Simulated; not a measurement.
## AlP(110)/C(100) interface (210 atoms): a reference run and its variants

The cell holds 210 atoms: 24 Al, 24 P and 162 C. Its edges and angles: a = 12.836 Å, b = 13.482 Å, c = 22.293 Å, α = 90.0°, β = 90.0°, γ = 100.3°. It derives from AlP and C. Zinc-blende AlP(110), 3 repeat layers, 8 surface cells, strained +0.19 and +0.75 %; diamond-structure C(100), 3 layers, 27 cells, -0.19 and -0.74 %; outer planes 1.97 Å apart, 12 Å of vacuum above; not relaxed, displaced by a Gaussian of 0.02 Å. Regions: AlP, 48 atoms (24 Al and 24 P); C, 162 atoms (162 C). Vacuum lies along c.

Geometry: as built.

Reference run: Kohn-Sham DFT, PBE, PAW (set soft_2), plane waves, cutoff 420 eV, Γ point, fermi-dirac smearing of 0.025 eV.

| Item | Value |
| --- | --- |
| r.m.s. force component | 1.228 eV/Å |
| spacing of highest filled and lowest empty level | 0.0291 eV |
| SCF cycles | 16 |
| time | 65 s on 8 threads of Intel Xeon Platinum 8259CL at 2.50GHz (Skylake/Cascade Lake), shared host |

Variants, in no order:
A. dispersion D3(BJ)+ATM
B. cutoff 200 eV
C. isolated slab (cell lengthened by the program)

Q: Order the variants from the smallest to the largest r.m.s. change of the forces.

C, A, B.

```
                                          variant  Δ force, r.m.s. (meV/Å)  share of r.m.s. force (%)
C. isolated slab (cell lengthened by the program)                     17.4                       1.42
                         A. dispersion D3(BJ)+ATM                     32.0                       2.61
                                 B. cutoff 200 eV                      537                       43.7
```

The slab bears a dipole and has periodic images along its normal, so a spurious field crosses the vacuum. The main run has no spin polarisation, so any moments at edges, vacancies or dangling bonds can't form in it.

[Logs are printed without paths, hosts, clocks, repeated set-up lines and the standing remarks that a program may print on its own settings, such as how far it seeks lower states.]

[Hosts, paths, dates, database ids (printed as entryN), source tags and the programs' standing remarks are cut or masked in the printed files.]
